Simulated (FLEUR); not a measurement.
**Magnetic state of 2 ML Fe on Cu(001), 3 substrate layers from several starts**

Wanted: the moments of 2 ML Fe on Cu(001), 3 substrate layers and the energy of each order that was tried.

Program: FLEUR MaX-R8.1. Level of theory: PBE; all-electron FLAPW film, Dirac cores, scalar-relativistic bands. Results are calculated unless marked as measured.

### 1. The starting structure

The cell holds 5 atoms: 3 Cu and 2 Fe. Cell: a = 2.556 Å, b = 2.556 Å, c = 21.153 Å, α = 90.0°, β = 90.0°, γ = 90.0°. Pseudomorphic film on a typed substrate lattice, hard-sphere layer spacings, unrelaxed. Vacuum lies along c.

As a file:

```cif
data_structure
_symmetry_space_group_name_H-M 'P 1'
_symmetry_Int_Tables_number 1
_cell_length_a 2.5562
_cell_length_b 2.5562
_cell_length_c 21.1528
_cell_angle_alpha 90.000
_cell_angle_beta 90.000
_cell_angle_gamma 90.000
_cell_volume 138.21
loop_
_atom_site_label
_atom_site_type_symbol
_atom_site_fract_x
_atom_site_fract_y
_atom_site_fract_z
_atom_site_occupancy
Cu1 Cu 0.00000 0.00000 0.33093 1
Cu2 Cu 0.50000 0.50000 0.41638 1
Cu3 Cu 0.00000 0.00000 0.50183 1
Fe4 Fe 0.50000 0.50000 0.58606 1
Fe5 Fe 0.00000 0.00000 0.66907 1
```

The settings of this session are cheaper than careful work needs (see the inputs), so it shows what such settings give, not the properties of the crystal.

### 2. Order 1, typed as ferro ++

The parallel start comes first: it shows whether parallel moments hold.

inpgen writes inp.xml from crystal.txt; cutoffs, mixing, functional, smearing and local orbitals are then set in the file. The k list default-1 (kpts.xml, not shown) is a Γ-centred 10×10×1 mesh; where the ranks do not divide the number of points, some are split in two of half the weight.

Input file inp.xml:

```
<?xml version="1.0" encoding="UTF-8" standalone="no"?>
<fleurInput fleurInputVersion="0.39">
   <comment>
      Fe2Cu3
   </comment>
   <calculationSetup>
      <cutoffs Kmax="2.54" Gmax="7.6" GmaxXC="7.6" numbands="0"/>
      <scfLoop itmax="120" minDistance="0.00002" maxIterBroyd="15" imix="Anderson" alpha="0.03" precondParam="0.0" spinf="2.0" sdNocoIR="T"/>
      <coreElectrons ctail="T" frcor="F" kcrel="0" coretail_lmax="0"/>
      <xcFunctional name="pbe" relativisticCorrections="F"/>
      <magnetism jspins="2"/>
      <soc l_soc="F" theta="0.0" phi="0.0" spav="F"/>
      <expertModes spex="0" secvar="F"/>
      <geometryOptimization l_f="F" forcealpha="1.0" forcemix="BFGS" epsdisp="0.00001" epsforce="0.00001"/>
      <ldaU l_linMix="F" mixParam="0.05" spinf="1.0"/>
   </calculationSetup>
   <cell>
      <bzIntegration valenceElectrons="65.0" mode="hist" fermiSmearingEnergy="0.00110248">
         <kPointListSelection listName="default-1"/>
         <xi:include xmlns:xi="http://www.w3.org/2001/XInclude" href="kpts.xml"> </xi:include>
      </bzIntegration>
      <xi:include xmlns:xi="http://www.w3.org/2001/XInclude" href="sym.xml"> </xi:include>
      <filmLattice scale="1.0" dVac="18.9" dTilda="21.4">
         <bravaisMatrixFilm>
            <row-1>    4.8305009121673983     0.0000000000000000</row-1>
            <row-2>    0.0000000000000000     4.8305009121673983</row-2>
         </bravaisMatrixFilm>
         <vacuumEnergyParameters vacuum="1" spinUp="-.25" spinDown="-.25"/>
         <vacuumEnergyParameters vacuum="2" spinUp="-.25" spinDown="-.25"/>
      </filmLattice>
   </cell>
   <atomSpecies>
      <species name="Copper (Cu)" element="Cu" atomicNumber="29">
         <mtSphere radius="2.29" gridPoints="757" logIncrement="0.016"/>
         <atomicCutoffs lmax="8" lnonsphr="6"/>
         <electronConfig flipSpins="F">
            <coreConfig>(1s1/2) (2s1/2) (2p1/2) (2p3/2) (3s1/2) (3p1/2) (3p3/2)</coreConfig>
            <valenceConfig>(4s1/2) (3d3/2) (3d5/2)</valenceConfig>
            <stateOccupation state="(4s1/2)" spinUp="0.500000" spinDown="0.500000"/>
         </electronConfig>
         <energyParameters s="4" p="4" d="3" f="4"/>
      </species>
      <species name="Iron (Fe) 2.801" element="Fe" atomicNumber="26">
         <mtSphere radius="2.26" gridPoints="747" logIncrement="0.016"/>
         <atomicCutoffs lmax="8" lnonsphr="6"/>
         <electronConfig flipSpins="F">
            <coreConfig>(1s1/2) (2s1/2) (2p1/2) (2p3/2)</coreConfig>
            <valenceConfig>(3s1/2) (3p1/2) (3p3/2) (4s1/2) (3d3/2) (3d5/2)</valenceConfig>
            <stateOccupation state="(3d3/2)" spinUp="1.4005" spinDown="0.9995"/>
            <stateOccupation state="(3d5/2)" spinUp="3.0" spinDown="0.6"/>
         </electronConfig>
         <energyParameters s="4" p="4" d="3" f="4"/>
         <lo type="SCLO" l="0" n="3" eDeriv="0"/>
         <lo type="SCLO" l="1" n="3" eDeriv="0"/>
      </species>
   </atomSpecies>
   <atomGroups>
      <atomGroup species="Copper (Cu)">
         <filmPos label="                   1">.0000000000 .0000000000 -6.7583826527</filmPos>
         <force calculate="T" relaxXYZ="TTT"/>
      </atomGroup>
      <atomGroup species="Copper (Cu)">
         <filmPos label="                   2">1.000/2.000 1.000/2.000 -3.3426960441</filmPos>
         <force calculate="T" relaxXYZ="TTT"/>
      </atomGroup>
      <atomGroup species="Copper (Cu)">
         <filmPos label="                   3">.0000000000 .0000000000 .0729905646</filmPos>
         <force calculate="T" relaxXYZ="TTT"/>
      </atomGroup>
      <atomGroup species="Iron (Fe) 2.801">
         <filmPos label="                   4">1.000/2.000 1.000/2.000 3.4401100670</filmPos>
         <force calculate="T" relaxXYZ="TTT"/>
      </atomGroup>
      <atomGroup species="Iron (Fe) 2.801">
         <filmPos label="                   5">.0000000000 .0000000000 6.7583826527</filmPos>
         <force calculate="T" relaxXYZ="TTT"/>
      </atomGroup>
   </atomGroups>
   <output dos="F" band="F" slice="F">
      <bandDOS minEnergy="-.5*Htr" maxEnergy="0.5*Htr" sigma="0.015" storeEVData="T"/>
      <plotting iplot="0" polar="F">
         <plot TwoD="T" vec1="  1.0  0.0  0.0" vec2="  0.0  1.0  0.0" vec3="  0.0  0.0  1.0" zero="  0.0  0.0 -0.5" file="plot"/>
      </plotting>
      <moessbauerParams electricFieldGradient="F" isomerShift="F" coreHyperfine="F" valenceHyperfine="F"/>
   </output>
</fleurInput>
```

Input file crystal.txt:

```
Fe2Cu3
&input film=T cartesian=F /
2.55619100000  0.00000000000  0.00000000000
0.00000000000  2.55619100000  0.00000000000
0.00000000000  0.00000000000  1.00000000000
1.8897261246
1.0 1.0 1.0

5
29 0.00000000000  0.00000000000  -6.75838265273
29 0.50000000000  0.50000000000  -3.34269604405
29 0.00000000000  0.00000000000  0.07299056463
26 0.50000000000  0.50000000000  3.44011006705 : 2.801
26 0.00000000000  0.00000000000  6.75838265273 : 2.801

&kpt div1=10 div2=10 div3=1 gamma=T /
```

Run with:

```console
$ OMP_NUM_THREADS=1 inpgen -f crystal.txt > inpgen.log  # inp.xml is then edited as shown
$ OMP_NUM_THREADS=1 mpirun -n 2 fleur_MPI > fleur.log
```

Output:

```text
Welcome to FLEUR        (www.flapw.de)
      MaX-Release 8.1          (www.max-centre.eu)

 ========== k-point set info ==========
 Selected k-point list: default-1
 k-point list type: mesh
 0 x 0 x 0
 Number of k points: 22

 ------------Calculation Setup---------------------------
 Number of MPI-tasks      :            2
 Number of PE/node        :            2
 Number of OMP-threads    :            1
 k-points in parallel     :            2
 pe's per k-point         :            1
 No of k-point loops      :           11
 Eigenvalue solver        :       lapack
 Number of basis functions:          186
 Approximate size of matrices (H+S) per k-point:         0.001 GB
 --------------------------------------------------------
 Iteration:     1   Distance:     161.15642550 me/bohr^3
 Iteration:     2   Distance:     140.15991535 me/bohr^3
 Iteration:     3   Distance:     127.63678036 me/bohr^3
 Iteration:     4   Distance:      65.69470366 me/bohr^3
 Iteration:     5   Distance:      25.90836090 me/bohr^3
 Iteration:     6   Distance:      25.99071837 me/bohr^3
 Iteration:     7   Distance:      26.29886481 me/bohr^3
 Iteration:     8   Distance:      25.39076092 me/bohr^3
 Iteration:     9   Distance:       8.75285161 me/bohr^3
 Iteration:    10   Distance:       8.49354657 me/bohr^3
[... 35 iterations left out ...]
 Iteration:    46   Distance:       0.00040631 me/bohr^3
 Iteration:    47   Distance:       0.00042267 me/bohr^3
 Iteration:    48   Distance:       0.00025100 me/bohr^3
 Iteration:    49   Distance:       0.00018147 me/bohr^3
 Iteration:    50   Distance:       0.00010924 me/bohr^3
 Iteration:    51   Distance:       0.00008099 me/bohr^3
 Iteration:    52   Distance:       0.00005087 me/bohr^3
 Iteration:    53   Distance:       0.00002296 me/bohr^3
 Iteration:    54   Distance:       0.00002358 me/bohr^3
 Iteration:    55   Distance:       0.00000806 me/bohr^3

 ********************************************************************
 Run finished successfully
 Stop message:
   all done
 ********************************************************************

--- out.xml (last complete iteration) ---
<iteration numberForCurrentRun="   55" overallNumber="   55">
         [... left out ...]
         <bandgap value="0.0009492022" units="eV"/>
         <sumValenceSingleParticleEnergies value="-52.5569884048" units="Htr"/>
         <FermiEnergy value="-0.1600774738" units="Htr"/>
         <valenceDensity>
            <mtCharges spin="1">
               <mtCharge atomType="1" total="4.9386604" s="0.2207720" p="0.1057788" d="4.5989990" f="0.0051664"/>
               <mtCharge atomType="2" total="4.9757908" s="0.2147318" p="0.1598185" d="4.5827390" f="0.0071424"/>
               <mtCharge atomType="3" total="5.0147536" s="0.2239975" p="0.1677864" d="4.6008066" f="0.0086756"/>
               <mtCharge atomType="4" total="8.6117527" s="1.1775746" p="3.1325532" d="4.2773836" f="0.0099656"/>
               <mtCharge atomType="5" total="8.6491618" s="1.1841424" p="3.0988203" d="4.3476757" f="0.0077176"/>
            </mtCharges>
            <mtCharges spin="2">
               <mtCharge atomType="1" total="4.9314162" s="0.2188384" p="0.1051177" d="4.5950461" f="0.0048316"/>
               <mtCharge atomType="2" total="4.9751758" s="0.2158156" p="0.1608950" d="4.5805944" f="0.0069185"/>
               <mtCharge atomType="3" total="4.9977801" s="0.2383644" p="0.1873068" d="4.5551418" f="0.0071918"/>
               <mtCharge atomType="4" total="6.0176467" s="1.1727320" p="3.1406801" d="1.6890774" f="0.0071965"/>
               <mtCharge atomType="5" total="5.8920838" s="1.1709795" p="3.0996376" d="1.6116307" f="0.0048604"/>
            </mtCharges>
            <spinDependentCharge spin="1" total="35.2790516" interstitial="2.9987289" mtSpheres="32.1901194" vacuum1="0.0546826" vacuum2="0.0355208"/>
            <spinDependentCharge spin="2" total="29.7209493" interstitial="2.8342506" mtSpheres="26.8141026" vacuum1="0.0376125" vacuum2="0.0349835"/>
            <totalCharge value="65.0000008990"/>
         </valenceDensity>
         [... left out ...]
         <allElectronCharges>
            <spinDependentCharge spin="1" total="72.2790516" interstitial="3.0048708" mtSpheres="69.1839654" vacuum1="0.0546826" vacuum2="0.0355328"/>
            <spinDependentCharge spin="2" total="66.7209493" interstitial="2.8404101" mtSpheres="63.8079311" vacuum1="0.0376125" vacuum2="0.0349955"/>
            <totalCharge value="139.0000008594"/>
         </allElectronCharges>
         <magneticMomentsInMTSpheres units="muBohr">
            <globalMagMoment atomType="1" vec="0.00000   0.00000   0.00724"/>
            <localMagMoment atomType="1" vec="0.00000   0.00000   0.00724"/>
            <globalMagMoment atomType="2" vec="0.00000   0.00000   0.00061"/>
            <localMagMoment atomType="2" vec="0.00000   0.00000   0.00061"/>
            <globalMagMoment atomType="3" vec="0.00000   0.00000   0.01699"/>
            <localMagMoment atomType="3" vec="0.00000   0.00000   0.01699"/>
            <globalMagMoment atomType="4" vec="0.00000   0.00000   2.59411"/>
            <localMagMoment atomType="4" vec="0.00000   0.00000   2.59411"/>
            <globalMagMoment atomType="5" vec="0.00000   0.00000   2.75708"/>
            <localMagMoment atomType="5" vec="0.00000   0.00000   2.75708"/>
         </magneticMomentsInMTSpheres>
         <moessbauerParams unitsHFF="kG" unitsIS="e/bohr^3" unitsEFG="Htr/bohr^2">
         </moessbauerParams>
         <totalEnergy value="    -7509.7554422561" units="Htr">
            <sumOfEigenvalues value="    -4381.9983540641">
               <coreElectrons value="-4329.4413656593"/>
               <valenceElectrons value="-52.5569884048"/>
            </sumOfEigenvalues>
            <densityCoulombPotentialIntegral value="-11603.6452751293"/>
            <densityEffectivePotentialIntegral value="-12011.7321137846"/>
            <chargeDenXCDenIntegral value="-314.1658053974"/>
            <FockExchangeEnergyValence value="0.0000000000"/>
            <FockExchangeEnergyCore value="0.0000000000"/>
            <atomTypeDependentContributions atomType="1">
               <electronNucleiInteractionDifferentMTs value="1987.0914192095"/>
               <MadelungTerm value="-5.4444934887"/>
            </atomTypeDependentContributions>
            <atomTypeDependentContributions atomType="2">
               <electronNucleiInteractionDifferentMTs value="1987.4380111646"/>
               <MadelungTerm value="-4.9129394765"/>
            </atomTypeDependentContributions>
            <atomTypeDependentContributions atomType="3">
               <electronNucleiInteractionDifferentMTs value="1987.8631628338"/>
               <MadelungTerm value="-4.5078778140"/>
            </atomTypeDependentContributions>
            <atomTypeDependentContributions atomType="4">
               <electronNucleiInteractionDifferentMTs value="1517.2955607634"/>
               <MadelungTerm value="-5.8263498559"/>
            </atomTypeDependentContributions>
            <atomTypeDependentContributions atomType="5">
               <electronNucleiInteractionDifferentMTs value="1516.8645521748"/>
               <MadelungTerm value="-6.2563922332"/>
            </atomTypeDependentContributions>
            <tkbTimesEntropy value="0.0005032630"/>
            <freeEnergy value="-7509.7559455191"/>
            <extrapolationTo0K value="-7509.7556938876"/>
         </totalEnergy>
         <densityConvergence units="me/bohr^3">
            <chargeDensity spin="1" distance="0.0000027737"/>
            <chargeDensity spin="2" distance="0.0000075524"/>
            <overallChargeDensity distance="0.0000080561"/>
            <spinDensity distance="0.0000080351"/>
         </densityConvergence>
      </iteration>
```

It took 2.2 min on 2 MPI ranks of Arm Neoverse N1, shared host; peak memory 0.2 GiB.

Spin moment in the muffin-tin sphere by atom:

| atom | spin moment in the muffin-tin sphere (μB) |
| --- | --- |
| Cu1 | 0.01 |
| Cu2 | 0.00 |
| Cu3 | 0.02 |
| Fe4 | 2.59 |
| Fe5 | 2.76 |

This step gave:

```
free energy                                                       : -204350.8696 eV
program's band gap on this mesh (in a metal only a level spacing) : 9.49e-4 eV
magnetization                                                     : 5.558 μB
final state                                                       : ferromagnetic
```

After 55 cycles the largest moment stands at 2.76 μB.

[end of part 1 of 3]

[Logs and program files are shortened in this print: banners, set-up blocks, solver, clock and traceback lines can be left out without a mark of their own.]

[Logs are printed without paths, hosts, clocks, repeated set-up lines and the standing remarks that a program may print on its own settings, such as how far it seeks lower states.]

[Hosts, paths, dates, database ids (printed as entryN), source tags and the programs' standing remarks are cut or masked in the printed files.]

[Where a cell is said to come from a database of computed structures, the database is the Materials Project.]
